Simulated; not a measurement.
**Dielectric response of Mg2Ge (111) films**

Aim: the electronic and static ε of antifluorite Mg2Ge (111) from films of several thicknesses in a field.

Calculated with an electronic-structure code; plane-wave DFT, PBE, built-in PAW, in the first sound run; inputs show where later runs differ.

### Step 1. The starting structure

The cell holds 6 atoms: 4 Mg and 2 Ge. Cell: a = 4.518 Å, b = 4.518 Å, c = 23.534 Å, α = 90.0°, β = 90.0°, γ = 120.0°. It derives from Mg2Ge (antifluorite Mg2Ge). Vacuum lies along c.

### Step 2. Relaxation, 6 atoms, units 2

The structure is relaxed first, because levels and dipoles at a surface follow the positions of the outer atoms.

input.yaml reads:

```yaml
crystal:
  lattice:
    - [4.51841233, 0.0, 0.0]
    - [-2.25920617, 3.91305986, 0.0]
    - [0.0, 0.0, 23.5339023302]
  atoms:
    - { symbol: Mg, position: [0.66666667, 0.33333333, 0.3824270142] }
    - { symbol: Ge, position: [0.33333333, 0.66666667, 0.4216180094] }
    - { symbol: Mg, position: [0.0, 0.0, 0.4608090047] }
    - { symbol: Mg, position: [0.33333333, 0.66666667, 0.5391909953] }
    - { symbol: Ge, position: [0.0, 0.0, 0.5783819906] }
    - { symbol: Mg, position: [0.66666667, 0.33333333, 0.6175729858] }
kpoints:
  mp_grid: { grid: [12, 12, 1] }
hamiltonian:
  xc: pbe
scf:
  occupations: { method: fermi_dirac, width: 0.03 }
  convergence: { dr2_threshold: 1.0e-09 }
efield:
  axis: 3
  dipole_correction: true
  ramp_position: 0.97
  ramp_width: 0.06
relax:
  f_tol: 0.003
  max_steps: 100
output:
  eigenvalues: true
  write_potential: true
  write_density: true
  volumetric_format: npy
```

Run with:

```console
$ dft run input.yaml --threads 4 --pin off --max-ram 12288MiB --backend cpu --events-out ev --progress --plain --runs-dir out
```

Numbers of over 12 decimals in the logs are rounded to 6 here.

What it wrote:

```text
Engine: dft, aarch64-unknown-linux-gnu
Pseudopotentials: kind: paw
Pseudopotential: Mg, paw, valence charge 10, recommended cutoff 420 eV (normal), Mg.paw
Pseudopotential: Ge, paw, valence charge 14, recommended cutoff 420 eV (normal), Ge.paw
Functional definition: PBE
  parameter kappa = 0.804
  parameter beta = 0.066725
  exchange = pbe_x(kappa = kappa, mu = beta*pi^2/3)
  correlation = pbe_c(beta = beta)
Crystal: 6 atoms, lattice volume = 416.099 Å³
Basis set: ecut = 420 eV, 8113 PW (Γ), exchange–correlation on 64×64×320 points (8 copies of the dense FFT grid, shifted against one another)
Bands: 41, of which v1, the nominal top of the filled ones, is band 34 counted from 1 (33 counted from 0)
Symmetry: 6 space group operations
k-points: 19 of 144 (time reversal used)
Non-local potential: Mg, projectors of the file, l = 0: 3, l = 1: 2, l = 2: 1
Non-local potential: Ge, projectors of the file, l = 0: 2, l = 1: 2, l = 2: 3, l = 3: 1
PAW form: soft (Blöchl's): semilocal exchange-correlation on the pseudo side does not see the compensation charge
PAW one-centre angular grid: Mg, 110 points (default); XC on 64 Gauss nodes
PAW one-centre angular grid: Ge, 590 points (default); XC on 64 Gauss nodes
Initial density: superposition of atomic densities (neutral atoms: chi_scale 0, normalization atom), corrected by the library's trained network
Initial wavefunctions: pseudopotential atomic-orbital guess
Functional: x = pbe(κ = 0.804, μ = 0.219515), c = pbe(β = 0.066725)
SCF iter   1: F=—  HF=-16285.461338 eV  |F-HF|=—  |Δ(HF+E_count)|=         —  Δρ=2.21e-3  dr2=4.56e-2  ethr=1.77e-3  p=-0.000 e·Å  D=-3.68e-14 V/Å  ΔV_dip=0.00 eV  dr2_dipole=2.79e-7  V_vac-E_F(+/−)=2.76/2.76 eV  ⟨swp⟩=11.3  Hψ=3644  notcnv=0  defer=4
efield: sawtooth ramp at fractional position 0.9700 (set: `efield.ramp_position`, or a place that a band, a saddle search or an elastic batch's reference lends), width 0.0600; the density the first Hamiltonian is built on has a dipole p = -0.000 e·Å; the dipole correction subtracts the counter field D = -3.68e-14 V/Å, which shifts the + side's vacuum level by +0.00 eV against the − side's; the planar-averaged density in the ramp window peaks in size at 1.2e-5 e/Å³
preconditioner: auto → Resta (q_TF=auto, 2.017 Å⁻¹)  ε∞=2.4  [insulator: Δε(μ)=0.357 eV  Ē_g=6.164 eV  σ=0.030 eV  W_gap=0.99  n_scr=68 (ndim 8)  ℏωp=7.3 eV  f_vac=0.623  D(μ)=0.00/eV (n_scr^D=0)  ε∞_Penn≈2.4  vacuum switching on, ρ_ref=2.8e-3 e/Å³]
SCF iter   2: F=—  HF=-16285.456271 eV  |F-HF|=—  |Δ(HF+E_count)|=   5.07e-3  Δρ=1.12e-3  dr2=1.28e-2  ethr=6.71e-5  p=0.000 e·Å  D=1.05e-4 V/Å  ΔV_dip=-0.00 eV  dr2_dipole=2.20e-6  V_vac-E_F(+/−)=2.77/2.78 eV  ⟨swp⟩=2.2  Hψ=1174  notcnv=0  defer=33
SCF iter   3: F=—  HF=-16285.457349 eV  |F-HF|=—  |Δ(HF+E_count)|=   1.08e-3  Δρ=5.48e-4  dr2=1.10e-2  ethr=1.88e-5  p=-0.001 e·Å  D=-6.02e-4 V/Å  ΔV_dip=0.01 eV  dr2_dipole=7.00e-5  V_vac-E_F(+/−)=2.69/2.68 eV  ⟨swp⟩=3.9  Hψ=1501  notcnv=0  defer=33
SCF iter   4: F=—  HF=-16285.455958 eV  |F-HF|=—  |Δ(HF+E_count)|=   1.39e-3  Δρ=2.02e-4  dr2=3.31e-4  ethr=1.61e-5  p=0.001 e·Å  D=4.90e-4 V/Å  ΔV_dip=-0.01 eV  dr2_dipole=4.43e-5  V_vac-E_F(+/−)=2.72/2.73 eV  ⟨swp⟩=2.1  Hψ=948  notcnv=0  defer=32
SCF iter   5: F=—  HF=-16285.456320 eV  |F-HF|=—  |Δ(HF+E_count)|=   3.62e-4  Δρ=1.16e-4  dr2=1.40e-3  ethr=4.87e-7  p=-0.004 e·Å  D=-1.88e-3 V/Å  ΔV_dip=0.04 eV  dr2_dipole=6.66e-4  V_vac-E_F(+/−)=2.75/2.70 eV  ⟨swp⟩=2.5  Hψ=1093  notcnv=0  defer=32
SCF iter   6: F=—  HF=-16285.456189 eV  |F-HF|=—  |Δ(HF+E_count)|=   1.32e-4  Δρ=4.26e-5  dr2=4.07e-5  ethr=4.87e-7  p=0.001 e·Å  D=2.20e-4 V/Å  ΔV_dip=-0.01 eV  dr2_dipole=9.17e-6  V_vac-E_F(+/−)=2.72/2.73 eV  ⟨swp⟩=2.1  Hψ=845  notcnv=0  defer=32
SCF iter   7: F=—  HF=-16285.456146 eV  |F-HF|=—  |Δ(HF+E_count)|=   4.26e-5  Δρ=1.34e-5  dr2=1.76e-6  ethr=5.99e-8  p=0.000 e·Å  D=3.62e-6 V/Å  ΔV_dip=-0.00 eV  dr2_dipole=3.43e-9  V_vac-E_F(+/−)=2.72/2.72 eV  ⟨swp⟩=2.0  Hψ=1090  notcnv=0  defer=32
SCF iter   8: F=—  HF=-16285.456206 eV  |F-HF|=—  |Δ(HF+E_count)|=   5.99e-5  Δρ=6.03e-6  dr2=8.13e-7  ethr=2.59e-9  p=-0.000 e·Å  D=-5.97e-7 V/Å  ΔV_dip=0.00 eV  dr2_dipole=7.99e-11  V_vac-E_F(+/−)=2.72/2.72 eV  ⟨swp⟩=2.2  Hψ=1125  notcnv=0  defer=32
SCF iter   9: F=—  HF=-16285.456206 eV  |F-HF|=—  |Δ(HF+E_count)|=   3.65e-8  Δρ=1.50e-6  dr2=1.59e-8  ethr=1.20e-9  p=-0.000 e·Å  D=-3.05e-7 V/Å  ΔV_dip=0.00 eV  dr2_dipole=1.37e-12  V_vac-E_F(+/−)=2.72/2.72 eV  ⟨swp⟩=2.0  Hψ=861  notcnv=0  defer=32
SCF iter  10: F=—  HF=-16285.456206 eV  |F-HF|=—  |Δ(HF+E_count)|=   3.17e-8  Δρ=3.80e-7  dr2=1.13e-9  ethr=2.33e-11  p=0.000 e·Å  D=9.55e-8 V/Å  ΔV_dip=-0.00 eV  dr2_dipole=9.66e-13  V_vac-E_F(+/−)=2.72/2.72 eV  ⟨swp⟩=2.0  Hψ=1089  notcnv=0  defer=32
SCF iter  11: F=-16285.456206 eV  HF=-16285.456206 eV  |F-HF|=7.46e-11  |Δ(HF+E_count)|=   3.08e-9  Δρ=1.60e-7  dr2=1.49e-10  ethr=1.47e-12  p=-0.000 e·Å  D=-1.71e-7 V/Å  ΔV_dip=0.00 eV  dr2_dipole=5.94e-14  V_vac-E_F(+/−)=2.72/2.72 eV  ⟨swp⟩=16.6  Hψ=4696  notcnv=0
SCF 1 converged in 11 iterations: F = -16285.456206 eV  dr2 = 1.49e-10
  greatest PAW one-centre occupation: 1.000 electrons in one spin orbital (limit 2), on the Mg atom at site 3 (counted from 0), in its partial waves of l = 0
relax step   1: F+E_penalty+E_count = -16285.45620595 eV  Δ(F+E_penalty+E_count) = +0.000e0 eV  max|allowed force component| = 5.557e-1 eV/Å  Δτ_max = 0.0000 Å  (11 SCF iters, accepted)
Initial density: handed on by an earlier stage of this run
Initial wavefunctions: those handed on with the density
iter 1 solved again at ethr=9.43e-5 eV; its pass at ethr=3.10e-3 eV (dr2=6.41e-2 eV) is discarded
SCF iter   1: F=—  HF=-16285.572383 eV  |F-HF|=—  |Δ(HF+E_count)|=         —  Δρ=2.40e-3  dr2=6.67e-2  ethr=9.43e-5  p=-0.000 e·Å  D=-1.71e-7 V/Å  ΔV_dip=0.00 eV  dr2_dipole=4.18e-11  V_vac-E_F(+/−)=2.74/2.74 eV  ⟨swp⟩=1.7  Hψ=3057  notcnv=0  defer=33
efield: sawtooth ramp at fractional position 0.9700 (set: `efield.ramp_position`, or a place that a band, a saddle search or an elastic batch's reference lends), width 0.0600; the density the first Hamiltonian is built on has a dipole p = -0.000 e·Å; the dipole correction subtracts the counter field D = -1.71e-7 V/Å, which shifts the + side's vacuum level by +0.00 eV against the − side's; the planar-averaged density in the ramp window peaks in size at 9.5e-6 e/Å³
[...]
SCF iter   7: F=—  HF=-16285.583023 eV  |F-HF|=—  |Δ(HF+E_count)|=   2.85e-7  Δρ=3.51e-6  dr2=5.60e-7  ethr=1.81e-9  p=0.000 e·Å  D=3.84e-5 V/Å  ΔV_dip=-0.00 eV  dr2_dipole=2.22e-7  V_vac-E_F(+/−)=2.99/2.99 eV  ⟨swp⟩=2.0  Hψ=824  notcnv=0  defer=34
SCF iter   8: F=—  HF=-16285.583023 eV  |F-HF|=—  |Δ(HF+E_count)|=   3.10e-9  Δρ=1.25e-6  dr2=2.44e-8  ethr=8.24e-10  p=0.000 e·Å  D=6.79e-6 V/Å  ΔV_dip=-0.00 eV  dr2_dipole=6.57e-9  V_vac-E_F(+/−)=2.99/2.99 eV  ⟨swp⟩=2.0  Hψ=813  notcnv=0  defer=34
iter 9 did not close the SCF: its close was put off until two iterations running show no level that it waits for move by more than its bar (scf_convergence_deferred on its scf_iter line)
SCF iter   9: F=-16285.583023 eV  HF=-16285.583023 eV  |F-HF|=2.52e-9  |Δ(HF+E_count)|=   1.28e-8  Δρ=2.73e-7  dr2=6.70e-10  ethr=1.47e-12  p=0.000 e·Å  D=8.34e-7 V/Å  ΔV_dip=-0.00 eV  dr2_dipole=1.16e-10  V_vac-E_F(+/−)=2.99/2.99 eV  ⟨swp⟩=14.8  Hψ=5100  notcnv=0
iter 10 did not close the SCF: its close was put off until two iterations running show no level that it waits for move by more than its bar (scf_convergence_deferred on its scf_iter line)
SCF iter  10: F=-16285.583023 eV  HF=-16285.583023 eV  |F-HF|=4.26e-10  |Δ(HF+E_count)|=   2.51e-9  Δρ=4.37e-8  dr2=1.45e-11  ethr=1.00e-12  p=0.000 e·Å  D=1.59e-8 V/Å  ΔV_dip=-0.00 eV  dr2_dipole=1.59e-14  V_vac-E_F(+/−)=2.99/2.99 eV  ⟨swp⟩=6.4  Hψ=3849  notcnv=0
SCF iter  11: F=-16285.583023 eV  HF=-16285.583023 eV  |F-HF|=2.55e-11  |Δ(HF+E_count)|=  4.26e-10  Δρ=1.46e-8  dr2=1.95e-12  ethr=1.00e-12  p=0.000 e·Å  D=3.67e-8 V/Å  ΔV_dip=-0.00 eV  dr2_dipole=1.94e-14  V_vac-E_F(+/−)=2.99/2.99 eV  ⟨swp⟩=5.8  Hψ=3434  notcnv=0
SCF 3 converged in 11 iterations: F = -16285.583023 eV  dr2 = 1.95e-12
relax step   3: F+E_penalty+E_count = -16285.58302331 eV  Δ(F+E_penalty+E_count) = -7.683e-3 eV  max|allowed force component| = 2.553e-2 eV/Å  Δτ_max = 0.0335 Å  (11 SCF iters, accepted)
[...]
relax step   4: F+E_penalty+E_count = -16285.58322695 eV  Δ(F+E_penalty+E_count) = -2.036e-4 eV  max|allowed force component| = 1.607e-2 eV/Å  Δτ_max = 0.0139 Å  (9 SCF iters, accepted)
SCF iter   1: F=—  HF=-16285.583292 eV  |F-HF|=—  |Δ(HF+E_count)|=         —  Δρ=1.36e-4  dr2=2.97e-4  ethr=4.20e-6  p=-0.000 e·Å  D=-4.06e-7 V/Å  ΔV_dip=0.00 eV  dr2_dipole=1.24e-11  V_vac-E_F(+/−)=3.00/3.00 eV  ⟨swp⟩=3.0  Hψ=1432  notcnv=0  defer=35
efield: sawtooth ramp at fractional position 0.9700 (set: `efield.ramp_position`, or a place that a band, a saddle search or an elastic batch's reference lends), width 0.0600; the density the first Hamiltonian is built on has a dipole p = -0.000 e·Å; the dipole correction subtracts the counter field D = -4.06e-7 V/Å, which shifts the + side's vacuum level by +0.00 eV against the − side's; the planar-averaged density in the ramp window peaks in size at 1.1e-5 e/Å³
preconditioner: auto → Resta (q_TF=auto, 2.017 Å⁻¹)  ε∞=2.3  [insulator: Δε(μ)=0.705 eV  Ē_g=6.349 eV  σ=0.030 eV  W_gap=1.00  n_scr=68 (ndim 8)  ℏωp=7.3 eV  f_vac=0.633  D(μ)=0.00/eV (n_scr^D=0)  ε∞_Penn≈2.3  vacuum switching on, ρ_ref=2.9e-3 e/Å³]
SCF iter   2: F=—  HF=-16285.583259 eV  |F-HF|=—  |Δ(HF+E_count)|=   3.24e-5  Δρ=5.44e-5  dr2=5.13e-5  ethr=4.36e-7  p=-0.000 e·Å  D=-1.09e-6 V/Å  ΔV_dip=0.00 eV  dr2_dipole=5.32e-11  V_vac-E_F(+/−)=3.01/3.01 eV  ⟨swp⟩=2.0  Hψ=1013  notcnv=0  defer=35
SCF iter   3: F=—  HF=-16285.583294 eV  |F-HF|=—  |Δ(HF+E_count)|=   3.45e-5  Δρ=3.85e-5  dr2=5.26e-6  ethr=7.54e-8  p=-0.000 e·Å  D=-1.87e-8 V/Å  ΔV_dip=0.00 eV  dr2_dipole=2.33e-11  V_vac-E_F(+/−)=3.01/3.01 eV  ⟨swp⟩=2.1  Hψ=846  notcnv=0  defer=35
SCF iter   4: F=—  HF=-16285.583357 eV  |F-HF|=—  |Δ(HF+E_count)|=   6.30e-5  Δρ=3.78e-6  dr2=2.37e-7  ethr=7.74e-9  p=0.000 e·Å  D=2.90e-6 V/Å  ΔV_dip=-0.00 eV  dr2_dipole=1.37e-9  V_vac-E_F(+/−)=3.00/3.00 eV  ⟨swp⟩=2.0  Hψ=896  notcnv=0  defer=35
SCF iter   5: F=—  HF=-16285.583357 eV  |F-HF|=—  |Δ(HF+E_count)|=   2.97e-8  Δρ=1.21e-6  dr2=6.96e-8  ethr=3.49e-10  p=-0.000 e·Å  D=-1.32e-5 V/Å  ΔV_dip=0.00 eV  dr2_dipole=2.59e-8  V_vac-E_F(+/−)=3.00/3.00 eV  ⟨swp⟩=2.7  Hψ=1034  notcnv=0  defer=35
SCF iter   6: F=—  HF=-16285.583357 eV  |F-HF|=—  |Δ(HF+E_count)|=   9.56e-9  Δρ=1.04e-6  dr2=9.89e-8  ethr=1.02e-10  p=0.000 e·Å  D=1.68e-5 V/Å  ΔV_dip=-0.00 eV  dr2_dipole=4.34e-8  V_vac-E_F(+/−)=3.00/3.00 eV  ⟨swp⟩=2.1  Hψ=839  notcnv=0  defer=35
SCF iter   7: F=—  HF=-16285.583357 eV  |F-HF|=—  |Δ(HF+E_count)|=   6.93e-9  Δρ=4.37e-7  dr2=9.33e-9  ethr=1.02e-10  p=0.000 e·Å  D=5.11e-6 V/Å  ΔV_dip=-0.00 eV  dr2_dipole=3.84e-9  V_vac-E_F(+/−)=3.00/3.00 eV  ⟨swp⟩=2.0  Hψ=785  notcnv=0  defer=35
SCF iter   8: F=-16285.583357 eV  HF=-16285.583357 eV  |F-HF|=6.55e-11  |Δ(HF+E_count)|=   1.04e-9  Δρ=1.34e-7  dr2=5.50e-10  ethr=1.47e-12  p=0.000 e·Å  D=1.17e-6 V/Å  ΔV_dip=-0.00 eV  dr2_dipole=2.11e-10  V_vac-E_F(+/−)=3.00/3.00 eV  ⟨swp⟩=12.5  Hψ=4703  notcnv=0
SCF 5 converged in 8 iterations: F = -16285.583357 eV  dr2 = 5.50e-10
relax step   5: F+E_penalty+E_count = -16285.58335694 eV  Δ(F+E_penalty+E_count) = -1.300e-4 eV  max|allowed force component| = 2.628e-4 eV/Å  Δτ_max = 0.0047 Å  (8 SCF iters, accepted)
SCF converged after 8 iterations
Free energy (F): -16285.583357 eV
Harris-Foulkes:  -16285.583357 eV  (|F-HF|=6.55e-11)
Internal energy: -16285.583357 eV  (E = F + TS)
E sigma→0 (E₀):  -16285.583357 eV
Entropy (-TS):   -0.000000 eV (-0.000 meV/atom)
Fermi energy:    0.185254 eV
Dipole field:    D = -0.000012 V/Å  (p = -0.000028 e·Å, saw-weighted, corrected)
Work function:   Φ+ = 3.0015 eV   Φ− = 3.0012 eV
Levels:          The Fermi level and band energies are counted from a zero that moves with the ramp; work functions are not
--- Per-component energies (eV) ---
  E_band       = -2177.191869
  E_kinetic    = 523.242967
  E_local      = -58108.024621  (includes V_loc(G=0)·N_el)
  E_nonlocal   = 1218.370274
  E_hartree    = 27602.396172
  E_xc         = -265.323743
  E_vxc        = -276.509722  (∫ρ·V_xc dr)
  E_paw        = -5209.591306  (= ΣΔE_a)
  E_vpaw       = -739.063274  (= ΣTr[D̂ρ^β])
  E_aug_tail   = 0.000622  (compensation charges beyond the density's cutoff)
  E_efield     = 0.000000  (sawtooth field / dipole correction)
  E_vefield    = 0.000000  (∫n·V_field dr)
  E_ewald      = 17953.346278
  E_smearing   = -0.000000  (= −TS)
  E_closure    = -0.000000  (closes the sum)
  Σ components = -16285.583357   (vs F -16285.583357, Δ=0.00e0)
--- Forces (eV/Å), atoms counted from 1 ---
  atom   1  Mg     0.00000000     0.00000000     0.00004760
  atom   2  Ge     0.00000000     0.00000000    -0.00008025
  atom   3  Mg    -0.00000000     0.00000000    -0.00026090
  atom   4  Mg     0.00000000     0.00000000     0.00024718
  atom   5  Ge    -0.00000000     0.00000000     0.00010178
  atom   6  Mg     0.00000000     0.00000000    -0.00004372
  max |Σ_I F_I| component: 1.17e-5 eV/Å
--- Band table (eV; the first three rows and the last of 19) ---
  k-point 0: bands = [... 30 lower, -0.4818, -0.4818, -0.1609, -0.1609, 0.5669, 1.3585, 2.1508, 2.2655, ... 3 higher]
  k-point 1: bands = [... 30 lower, -0.9530, -0.7550, -0.6319, -0.2285, 0.9658, 1.7758, 2.1728, 2.3781, ... 3 higher]
  k-point 2: bands = [... 30 lower, -1.7310, -1.1188, -0.9385, -0.4322, 1.2221, 1.7513, 1.9247, 2.5735, ... 3 higher]
  k-point 18: bands = [... 30 lower, -3.6549, -3.3148, -1.2223, -1.2223, 0.7095, 2.1823, 2.5844, 2.5844, ... 3 higher]
--- Relaxed structure (5 steps of the walk, 5 accepted, 0 SCFs on fresh bases) ---
  F+E_penalty+E_count = -16285.58335694 eV   max|allowed force component| = 2.628e-4 eV/Å
  atoms:
    - { symbol: Mg, position: [0.666667, 0.333333, 0.389654] }
    - { symbol: Ge, position: [0.333333, 0.666667, 0.417420] }
    - { symbol: Mg, position: [3.5936437789991543e-19, 3.593643784301374e-19, 0.462673] }
    - { symbol: Mg, position: [0.333333, 0.666667, 0.537327] }
    - { symbol: Ge, position: [8.090881023397045e-19, 8.090881035334695e-19, 0.582580] }
    - { symbol: Mg, position: [0.666667, 0.333333, 0.610346] }
```

Wall time 49 s (4 threads of Arm Neoverse V1, shared host); peak memory 0.83 GiB.

Relaxation path:

```tsv
step	energy less that of the first step (eV)	largest force component (eV/Å)
1	0.0000	0.5557
2	-0.1191	0.1634
3	-0.1268	0.0255
4	-0.1270	0.0161
5	-0.1272	0.0003
```

Forces are held to the 6 operations that the run works with; a distortion that breaks them can't arise in this run.

The atoms that moved most (Å):

```tsv
atom	dx	dy	dz	length
Mg6	0.000	0.000	-0.170	0.170
Mg1	0.000	0.000	0.170	0.170
Ge2	0.000	0.000	-0.099	0.099
Ge5	0.000	0.000	0.099	0.099
Mg3	0.000	0.000	0.044	0.044
Mg4	0.000	0.000	-0.044	0.044
```

The relaxed structure:

```xyz
6
Lattice="4.5184 0.0000 0.0000 -2.2592 3.9131 0.0000 0.0000 0.0000 23.5339" Properties=species:S:1:pos:R:3
Mg    2.2592    1.3044    9.1701
Ge    0.0000    2.6087    9.8235
Mg    0.0000    0.0000   10.8885
Mg    0.0000    2.6087   12.6454
Ge    0.0000    0.0000   13.7104
Mg    2.2592    1.3044   14.3638
```

Numbers from this step:

* dipole along the normal: -2.85e-5 e·Å

Running mean over 3.689 Å of the planar mean; the ramp of the sawtooth is left out. Table of electron's electrostatic potential energy less the Fermi level by z:

z (Å), electron's electrostatic potential energy less the Fermi level (eV) and a bar from the least value:
```
        3       3.00 ##############################
        4       3.00 ##############################
        5       2.99 ##############################
        6       2.90 ##############################
        7       2.13 ###########################
        8      -0.66 ################
        9      -3.08 #######
       10      -4.43 #
       11      -4.76 
       12      -4.41 #
       13      -4.72 
       14      -4.06 ###
       15      -1.99 ###########
       16       0.72 #####################
       17       2.69 #############################
       18       2.97 ##############################
       19       3.00 ##############################
       20       3.00 ##############################
```

The relaxation took 5 steps and lowered the energy by 0.13 eV; the largest force on the free atoms ends at 2.6e-4 eV/Å.

The gap is 0.70 eV.

(Part 1 of 4 ends here.)

[Logs are printed without paths, hosts, clocks, repeated set-up lines and the standing remarks that a program may print on its own settings, such as how far it seeks lower states.]

[Hosts, paths, dates, database ids (printed as entryN), source tags and the programs' standing remarks are cut or masked in the printed files.]

[Maps of the electrostatic potential energy from the program leave out the sawtooth potential of an applied field or a dipole correction, so their vacuum need not be flat; planar profiles and work functions include it.]
